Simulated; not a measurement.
# SiC (honeycomb monolayer): band gap by G0W0 on PBE

How far does one-shot GW move the PBE gap of SiC (honeycomb monolayer)?

Calculated with an electronic-structure code; PBE, then G0W0 on it, plane waves, PAW.

### 1. The structure

The cell holds 2 atoms: 1 Si and 1 C. Its edges and angles: a = 3.097 Å, b = 3.097 Å, c = 23.200 Å, α = 90.0°, β = 90.0°, γ = 120.0°. Vacuum lies along c.

The structure was relaxed with PBE. The runs that relaxed it are not among those shown. The default PAW set here is soft_2. Its files were made with PBE. The Coulomb interaction is cut off across the vacuum.

### 2. The PBE band structure

Levels along a band path and on the mesh show where this functional puts the band edges.

This step: DFT, PBE, plane waves, PAW.

Input file input.yaml:

```yaml
crystal:
  lattice:
    - [3.0965798456, 0.0, 0.0]
    - [-1.5482899228, 2.6817168112, 0.0]
    - [0.0, 0.0, 23.2]
  atoms:
    - { symbol: Si, position: [0.3333333333, 0.6666666667, 0.4999996192] }
    - { symbol: C, position: [0.6666666667, 0.3333333333, 0.5000003808] }
  periodic: [true, true, false]
kpoints:
  mp_grid: { grid: [9, 9, 1] }
  band_path:
    path:
      - [0, 0, 0]
      - [0.5, 0, 0]
      - [0.3333333333333, 0.3333333333333, 0]
      - [0, 0, 0]
    npoints: 10
hamiltonian:
  xc: pbe
scf:
  occupations: { method: fermi_dirac, width: 0.02 }
  n_extra_bands: 4
output:
  eigenvalues: true
  write_density: true
  write_potential: true
  elf: true
  volumetric_format: npy
```

Started as:

```console
$ dft run input.yaml --threads 3 --pin off --max-ram 64512MiB --backend cuda --events-out ev --progress --plain --runs-dir out --devices 1 --max-vram 24GiB  # rebuilt from the run's record
```

Numbers of over 12 decimals in the logs are rounded to 6 here.

Log:

```text
Warning: the atoms were moved onto the symmetric positions of the space group found under crystal.symmetry.tolerance 1.0e-5 (fractional; no operation is sought that the atoms, as they stand in a round, miss by more than twice it, and no atom is moved by as much as it), and the run uses the moved positions. Before a round's move an operation carried an atom to 1.77e-5 Å from where it should land, the largest such dist [...]
scf.n_extra_bands = 4 over 4 filled bands (N_el = 8.0): the run solves 8 bands
GPUs: using 1 of 1 available (devices: 1).
Engine: dft, x86_64-unknown-linux-gnu
Pseudopotentials: kind: paw
Pseudopotential: Si, paw, valence charge 4, recommended cutoff 420 eV (normal), Si.paw
Pseudopotential: C, paw, valence charge 4, recommended cutoff 420 eV (normal), C.paw
Functional definition: PBE
  parameter kappa = 0.804
  parameter beta = 0.066725
  exchange = pbe_x(kappa = kappa, mu = beta*pi^2/3)
  correlation = pbe_c(beta = beta)
device memory: the entry about to start is reckoned to put 1.9 GiB on a device that reports 66.2 GiB free (of which the cap on the GPU budget leaves the run 24.0 GiB)
GPU FFT provider: cuFFT
GPU libraries: cuBLAS 13.8.2, cuFFT 12.4.0, cuSOLVER 12.3.4
Crystal: 2 atoms, lattice volume = 192.656 Å³
Basis set: ecut = 420 eV, 3737 PW (Γ)
Bands: 8, of which v1, the nominal top of the filled ones, is band 4 counted from 1 (3 counted from 0)
Symmetry: 12 space group operations
Space group: P-6m2 (ITA 187), of the structure as read, at distance tolerance 5.8e-5 Å
k-points: 12 of 81 (time reversal used)
Non-local potential: Si, projectors of the file, l = 0: 2, l = 1: 2, l = 2: 2
Non-local potential: C, projectors of the file, l = 0: 2, l = 1: 2, l = 2: 1
PAW form: soft (Blöchl's): semilocal exchange-correlation on the pseudo side does not see the compensation charge
PAW one-centre angular grid: Si, 110 points (default); XC on 64 Gauss nodes
PAW one-centre angular grid: C, 110 points (default); XC on 64 Gauss nodes
Initial density: superposition of atomic densities (neutral atoms: chi_scale 0, normalization atom), corrected by the library's trained network
Initial wavefunctions: pseudopotential atomic-orbital guess
GPU buffer pool allocated for 92160 grid points (all kernels)
GPU transforms: local potential and band sums: pruned to the plane-wave sphere, on 24×24×160
Functional: x = pbe(κ = 0.804, μ = 0.219515), c = pbe(β = 0.066725)
SCF iter   1: F=—  HF=-886.151596 eV  |F-HF|=—  |Δ(HF+E_count)|=         —  Δρ=1.12e-3  dr2=2.45e-3  ethr=1.77e-3  ⟨swp⟩=10.4  Hψ=1206  notcnv=0
preconditioner: auto → none  [insulator: Δε(μ)=2.550 eV  Ē_g=11.377 eV  σ=0.020 eV  W_gap=1.00  n_scr=10 (ndim 8)  ℏωp=7.6 eV  f_vac=0.786  D(μ)=0.00/eV (n_scr^D=0)  ε∞_Penn≈1.4]
SCF iter   2: F=—  HF=-886.152609 eV  |F-HF|=—  |Δ(HF+E_count)|=   1.01e-3  Δρ=5.22e-4  dr2=5.92e-4  ethr=3.06e-5  ⟨swp⟩=4.2  Hψ=359  notcnv=0
SCF iter   3: F=—  HF=-886.153095 eV  |F-HF|=—  |Δ(HF+E_count)|=   4.86e-4  Δρ=3.86e-4  dr2=3.29e-4  ethr=7.39e-6  ⟨swp⟩=3.2  Hψ=217  notcnv=0
SCF iter   4: F=—  HF=-886.153065 eV  |F-HF|=—  |Δ(HF+E_count)|=   2.93e-5  Δρ=7.81e-5  dr2=8.93e-6  ethr=4.12e-6  ⟨swp⟩=3.6  Hψ=213  notcnv=0
SCF iter   5: F=—  HF=-886.153089 eV  |F-HF|=—  |Δ(HF+E_count)|=   2.34e-5  Δρ=1.79e-5  dr2=5.22e-7  ethr=1.12e-7  ⟨swp⟩=3.1  Hψ=213  notcnv=0
SCF iter   6: F=-886.153090 eV  HF=-886.153090 eV  |F-HF|=3.77e-9  |Δ(HF+E_count)|=   1.36e-6  Δρ=3.06e-6  dr2=2.12e-8  ethr=1.25e-9  ⟨swp⟩=9.5  Hψ=581  notcnv=0
SCF 1 converged in 6 iterations: F = -886.153090 eV  dr2 = 2.12e-8
  greatest PAW one-centre occupation: 0.652 electrons in one spin orbital (limit 2), on the C atom at site 1 (counted from 0), in its partial waves of l = 0
device memory: the entry about to start is reckoned to put 0.8 GiB on a device that reports 65.1 GiB free (of which the cap on the GPU budget leaves the run 24.0 GiB)
NSCF: frozen V_eff on 31 k-points, pencils in batches of 32, up to order 40
WARN: The output density's exchange-correlation potential varies sharply where the density is thin. Do not read a vacuum level from v_tot or v_xc, or from such a field of the output density. On a cell that repeats whose density bears no net charge and no dipole along the vacuum's axis use v_es (v_loc + v_h of the components); under efield.dipole_correction with no amplitude use v_es + v_field, which holds any externa [...]
SCF converged after 6 iterations
Free energy (F): -886.153090 eV
Harris-Foulkes:  -886.153090 eV  (|F-HF|=3.77e-9)
Internal energy: -886.153090 eV  (E = F + TS)
E sigma→0 (E₀):  -886.153090 eV
Fermi energy:    -3.755550 eV
--- Per-component energies (eV) ---
  E_band       = -85.101998
  E_kinetic    = 131.427323
  E_local      = -3743.793777  (includes V_loc(G=0)·N_el)
  E_nonlocal   = 52.682434
  E_hartree    = 1795.050807
  E_xc         = -103.406448
  E_vxc        = -106.393882  (∫ρ·V_xc dr)
  E_paw        = -612.032325  (= ΣΔE_a)
  E_vpaw       = -9.123425  (= ΣTr[D̂ρ^β])
  E_aug_tail   = 0.000014  (compensation charges beyond the density's cutoff)
  E_ewald      = 1593.918881
  E_smearing   = -0.000000  (= −TS)
  E_closure    = -0.000000  (closes the sum)
  Σ components = -886.153090   (vs F -886.153090, Δ=0.00e0)
--- Band table (eV; the first three rows and the last of 12) ---
  k-point 0: bands = ["-18.7160", "-8.7910", "-6.3637", "-6.3637", "-1.9670 (-1.9670°)", "-0.3157 (-0.3272°)", "0.2540", "0.8108"]
  k-point 1: bands = ["-18.5135", "-8.5787", "-7.2129", "-6.5959", "-1.6481 (-1.6481°)", "-0.0859 (-0.0956°)", "0.5250", "1.0393"]
  k-point 2: bands = ["-17.9191", "-9.0393", "-7.9556", "-7.1018", "-1.0160", "0.4359 (0.4336°)", "0.6945", "1.4551"]
  k-point 11: bands = ["-15.1768", "-12.2980", "-10.6829", "-5.0305", "-2.4718", "1.8836", "2.1920", "3.7739"]
  ° read free of the cell's end (the report's vacuum.weakly_bound_levels)
```

Run time: 3.4 s. Hardware: 1 × NVIDIA H100 80GB HBM3 (shared by 3 runs) with 3 threads of AMD EPYC 7R13 (Zen 3), shared host; peak memory 0.95 GiB.

Numbers from this step:

```yaml
filled_bands: 4
gap: 2.544 eV
valence_top_at: K
conduction_bottom_at: M
least_direct_gap: 2.559 eV
cell_height: 23.20 Å
thickness_between_outer_atoms: 0 Å
ionisation_potential_top_face: 5.030 eV
electron_affinity_top_face: 2.486 eV
```

Over mesh and path the gap is 2.544 eV, from k = (0.333, 0.333, 0.000) to k = (0.500, 0.000, 0.000). The least direct gap found is 2.559 eV, at k = (0.333, 0.333, 0.000). On the 9×9×1 mesh alone the same run gives 2.559 eV, so that mesh misses an edge of PBE: 2.559 − 2.544 = +0.015 eV. The program's warnings for this run: structure snapped to symmetry; xc potential rough in thin density.

The electronic bands at the labelled points (eV, zero at the top of the highest nominally filled band; v1 is the highest filled band, c1 the lowest empty one):

| point | v4 | v3 | v2 | v1 | c1 | c2 | c3 | c4 |
| --- | --- | --- | --- | --- | --- | --- | --- | --- |
| Γ | -13.69 | -3.76 | -1.33 | -1.33 | 3.06 | 4.71 | 5.28 | 5.84 |
| halfway | -12.68 | -4.51 | -2.71 | -2.20 | 4.14 | 5.44 | 5.68 | 6.49 |
| M | -10.74 | -7.88 | -2.86 | -0.70 | 2.54 | 3.84 | 8.01 | 9.13 |
| halfway | -10.51 | -7.62 | -4.27 | -0.43 | 2.63 | 5.59 | 8.17 | 8.25 |
| K | -10.15 | -7.27 | -5.65 | 0.00 | 2.56 | 6.91 | 7.22 | 8.80 |
| halfway | -12.36 | -4.86 | -3.05 | -2.37 | 4.76 | 5.23 | 6.47 | 6.72 |
| Γ | -13.69 | -3.76 | -1.33 | -1.33 | 3.06 | 4.71 | 5.28 | 5.84 |

The electronic bands as a text plot (rows in eV, shown from -8.0 to 5.8 only):

```
    5.6 |+++++++++++++             +              ++  +++  ++++++
    5.0 |+++++++    ++            +                 ++   ++++++++
    4.4 |         ++++++       +++                ++  +++
    3.8 |     ++++    +++++++++                +++       ++
    3.2 |+++++          ++                   ++            ++++++
    2.7 |                 +++++++++++++++++++
    2.1 |
    1.5 |
    0.9 |
    0.4 |
   -0.2 |                          **********
   -0.8 |                 *********          **
   -1.4 |*****          **                     ***         ******
   -1.9 |   ********  **                          **     ****
   -2.5 |     **  ********                          *****
   -3.1 |     ****        ******                    *******
   -3.7 |*****  **              ***               **       ******
   -4.3 |         **               *           ***    ***
   -4.8 |                           **       **     **
   -5.4 |           **                *******     **
   -6.0 |
   -6.6 |             **                       ***
   -7.1 |               **           **********
   -7.7 |                 ***********
         Γ                   M           K                      Γ
```

ELF in the ca plane at fractional y = 0.333, with atoms of C within 0.2 Å of it. It is the smooth field of the valence electrons, not physical close to the nuclei.

Ten even steps from '0' (0.00) to '9' (0.84), each cell a mean:
```
00000000000000000247899997420000000000000000
00000000000000001357875797531000000000000000
00000000000000001357851488631000000000000000
00000000000000001357986897531000000000000000
00000000000000000146899997420000000000000000
00000000000000000124677764210000000000000000
00000000000000000013443443100000000000000000
00000000000000000124688875210000000000000000
```
Columns run along c (16.0 Å, from fractional 0.16 to 0.84 of the cell), rows up along a (3.1 Å). Atoms in or near the plane, at fractional coordinates: C at (0.50, 0.67).

Valence density in the ca plane at fractional y = 0.333, with atoms of C within 0.2 Å of it. It is the smooth field of the valence electrons, not physical close to the nuclei.

Values in e/Å³, 5 rows by 16 columns, each cell a mean:
```
0.0 0.0 0.0 0.0 0.0 0.0 0.0 0.5 0.9 0.1 0.0 0.0 0.0 0.0 0.0 0.0
0.0 0.0 0.0 0.0 0.0 0.0 0.0 0.8 1.4 0.2 0.0 0.0 0.0 0.0 0.0 0.0
0.0 0.0 0.0 0.0 0.0 0.0 0.0 0.6 1.0 0.1 0.0 0.0 0.0 0.0 0.0 0.0
0.0 0.0 0.0 0.0 0.0 0.0 0.0 0.2 0.4 0.1 0.0 0.0 0.0 0.0 0.0 0.0
0.0 0.0 0.0 0.0 0.0 0.0 0.0 0.2 0.3 0.1 0.0 0.0 0.0 0.0 0.0 0.0
```
Columns run along c (16.0 Å, from fractional 0.16 to 0.84 of the cell), rows up along a (3.1 Å). Atoms in or near the plane, at fractional coordinates: C at (0.50, 0.67).

### 3. One-shot GW

G0W0 replaces the xc potential by a self-energy built once from the orbitals of the start. Levels are corrected in the window of bands that the input names, at points of the mesh.

This step: G0W0 on PBE, plane waves, PAW.

input.yaml, the sections that differ from step 2:

```yaml
kpoints:
  mp_grid: { grid: [9, 9, 1] }
scf:
  occupations: { method: fixed }
  convergence: { dr2_threshold: 1.0e-10 }
gw:
  n_empty_bands: 504
  ecut_chi: 110.0
  qp_bands: [v2, c2]
  qp_kpoints: band_edges
  screening: { model: contour_deformation }
# crystal, hamiltonian: as in step 2
# output: removed
```

Log:

```text
[...]
GPUs: using 1 of 1 available (devices: 1).
[...]
GPU FFT provider: cuFFT
GPU libraries: cuBLAS 13.8.2, cuFFT 12.4.0, cuSOLVER 12.3.4
Crystal: 2 atoms, lattice volume = 192.656 Å³
Basis set: ecut = 420 eV, 3737 PW (Γ)
Bands: 8, of which v1, the nominal top of the filled ones, is band 4 counted from 1 (3 counted from 0)
Symmetry: 12 space group operations
[...]
k-points: 12 of 81 (time reversal used)
[...]
GPU buffer pool allocated for 92160 grid points (all kernels)
[...]
SCF iter   1: F=—  HF=-886.151530 eV  |F-HF|=—  |Δ(HF+E_count)|=         —  Δρ=1.04e-3  dr2=2.38e-3  ethr=1.77e-3  ⟨swp⟩=6.8  Hψ=840  notcnv=0  defer=23
[...]
SCF iter   8: F=-886.153090 eV  HF=-886.153090 eV  |F-HF|=3.30e-12  |Δ(HF+E_count)|=  9.18e-10  Δρ=3.13e-8  dr2=2.20e-12  ethr=1.25e-12  ⟨swp⟩=11.8  Hψ=735  notcnv=0
SCF 1 converged in 8 iterations: F = -886.153090 eV  dr2 = 2.20e-12
[...]
NSCF: frozen V_eff on 12 k-points
the band table was solved once the SCF had ended and its energy, with any forces and stress, was formed, with the checks that follow a solve (1323 applications of the Hamiltonian). They found nothing against the state; the energy, forces and stress were not computed again (output.eigenvalues in the input reference)
[...]
G₀W₀ screening: q 1/12
[... further progress lines ...]
[...]
SCF converged after 8 iterations
Free energy (F): -886.153090 eV
[...]
Internal energy: -886.153090 eV  (E = F + TS)
E sigma→0 (E₀):  -886.153090 eV
Fermi energy:    -5.030401 eV
[...]
--- Band table (eV; the first three rows and the last of 12) ---
[...]
° read free of the cell's end (the report's vacuum.weakly_bound_levels)
--- G₀W₀: contour deformation, 6 samples at zero and on the imaginary axis and 3 off it, 81 q-points, 504 empty bands' worth ---
  eigenvalues of the whole cell's RPA ε∞ on this k-mesh (on a slab, of 1 + 4πα/V) = 1.1080, 2.0966, 2.0966; static W/v taken at q = 0 is 0.677027
  gw.qp_kpoints: band_edges: 9 of 12 stored k-points solved, in 1 pass; an edge of the gap read off the rows below is read off those points alone
    valence top: of the k-points left out ik 7 came nearest to being solved in a further pass, in band 4 (counted from 1, as in the quasiparticle table): it holds the edge there only if its correction is more favourable than any solved in that band by at least 1.265 eV; those differ by 0.138 eV
    conduction bottom: of the k-points left out ik 7 came nearest to being solved in a further pass, in band 5 (counted from 1, as in the quasiparticle table): it holds the edge there only if its correction is more favourable than any solved in that band by at least 0.845 eV; those differ by 0.349 eV
    ik  band        ε_KS         Σx   Σc(E_QP)       V_xc       Z   E_QP_lin       E_QP  E_QP is
     0     3     -6.3635   -19.2947     2.2403   -16.1317  0.7383    -7.3103    -7.2863  root
     0     4     -6.3635   -19.2947     2.2403   -16.1317  0.7383    -7.3103    -7.2863  root
     0     5     -1.9670    -3.5494    -2.7944    -6.8555  0.8022    -1.4488    -1.4553  root
     0     6     -0.3170    -0.7462    -1.2496    -2.1691  0.8873    -0.1432    -0.1438  root
     1     3     -7.2127   -19.3185     2.4867   -15.8821  0.7253    -8.1935    -8.1624  root
     1     4     -6.5957   -19.2686     2.3038   -16.0267  0.7359    -7.5596    -7.5338  root
     1     5     -1.6481    -3.3569    -2.7690    -6.6297  0.8017    -1.1378    -1.1443  root
     1     6     -0.0870    -0.8757    -1.3357    -2.4092  0.8805     0.1115     0.1108  root
     2     3     -7.9555   -15.1107     2.6508   -11.4902  0.6669    -8.9753    -8.9252  root
     2     4     -7.1016   -19.2710     2.4611   -15.8410  0.7306    -8.1004    -8.0706  root
     2     5     -1.0160    -3.9596    -3.1338    -7.6813  0.7856    -0.4181    -0.4281  root
     2     6      0.4354    -2.5887    -2.3386    -5.3575  0.8103     0.8728     0.8656  root
     3     3     -7.5797   -19.3223     2.6214   -15.7058  0.7261    -8.6087    -8.5748  root
     3     4     -6.9838   -14.8798     2.0683   -11.8427  0.7020    -8.0061    -7.9525  root
     3     5     -0.8816    -6.6838    -4.0055   -11.5419  0.7595    -0.0070    -0.0290  root
     3     6     -0.6260    -6.5172    -4.0072   -11.2422  0.7227     0.1202     0.0918  root
     4     3     -7.8532   -19.3661     2.7154   -15.6418  0.7230    -8.8974    -8.8621  root
     4     4     -5.9437   -14.9871     1.5310   -12.5276  0.7249    -6.9013    -6.8722  root
     4     5     -2.1955    -6.4699    -3.4054   -10.5283  0.7571    -1.5306    -1.5425  root
     4     6     -1.1490    -7.3122    -4.0691   -12.2859  0.7609    -0.2212    -0.2445  root
     6     3     -7.9144   -19.0299     2.6749   -15.3636  0.7186    -8.9449    -8.9058  root
     6     4     -7.3566   -14.9489     2.2870   -11.6848  0.6897    -8.3861    -8.3336  root
     6     5     -0.3654    -4.3832    -3.4316    -8.4543  0.7688     0.2882     0.2740  root
     6     6      0.0906    -6.1195    -4.1240   -10.9476  0.7063     0.8185     0.7947  root
     8     3     -8.6233   -19.0999     2.9259   -15.1672  0.7082    -9.6757    -9.6300  root
     8     4     -5.6033   -15.1407     1.3995   -12.8391  0.7293    -6.5305    -6.5055  root
     8     5     -2.4379    -6.3963    -3.3617   -10.3941  0.7602    -1.7911    -1.8017  root
     8     6     -0.2899    -7.3687    -4.2683   -12.5469  0.7447     0.6491     0.6199  root
    10     3     -9.8874   -18.8177     3.4097   -14.4313  0.6735   -10.9167   -10.8641  root
    10     4     -5.4738   -15.0103     1.2874   -12.8383  0.7313    -6.3823    -6.3584  root
    10     5     -2.1732    -6.7903    -3.4910   -10.9411  0.7506    -1.5009    -1.5135  root
    10     6      1.3609    -6.3477    -4.7442   -11.8714  0.6813     2.1607     2.1403  root
    11     3    -10.6828   -18.5858     3.7348   -13.8838  0.6583   -11.6982   -11.6501  root
    11     4     -5.0304   -15.3490     1.1509   -13.3595  0.7354    -5.8878    -5.8690  root
    11     5     -2.4717    -6.6302    -3.4738   -10.7401  0.7540    -1.8248    -1.8357  root
    11     6      1.8836    -3.1345    -3.7288    -7.4327  0.8111     2.4444     2.4530  root
```

Elapsed: 23 s, on 1 × NVIDIA H100 80GB HBM3 (shared by 3 runs) with 3 threads; peak memory 2.1 GiB.

This step gave:

```
bands summed                                    : 508
plane waves in the screening matrix             : 525
q-points in the mesh                            : 81
G0W0 gap over the corrected points              : 4.033 eV
k of the valence top                            : 0.3333, 0.3333, 0
k of the conduction bottom                      : 0.3333, 0.3333, 0
starting gap on the mesh                        : 2.559 eV
Z at the valence top                            : 0.7354
Z at the conduction bottom                      : 0.7540
least direct G0W0 gap over the corrected points : 4.033 eV
```

Over 9 of 12 irreducible mesh points the G0W0 gap is 4.033 eV, direct, at k = (0.333, 0.333, 0.000). The PBE gap of this run on the mesh is 2.559 eV. The two states that bound the G0W0 gap lie that far apart at the start, so the correction of the gap is 4.033 − 2.559 = +1.474 eV. The program's warnings for this run: structure snapped to symmetry.

(Continued in part 2 of 2.)

[Paths, hosts, dates, memory and timing lines, banners, echoed tables and standing remarks are left out of the program output.]

[Logs are printed without paths, hosts, clocks, repeated set-up lines and the standing remarks that a program may print on its own settings, such as how far it seeks lower states.]

[Runs of the session that timed out or met a known fault of the program may be left out.]

[Cells called generated may have been cut or substituted from an entry of the Crystallography Open Database or the Materials Project.]

[Hosts, paths, dates, database ids (printed as entryN), source tags and the programs' standing remarks are cut or masked in the printed files.]
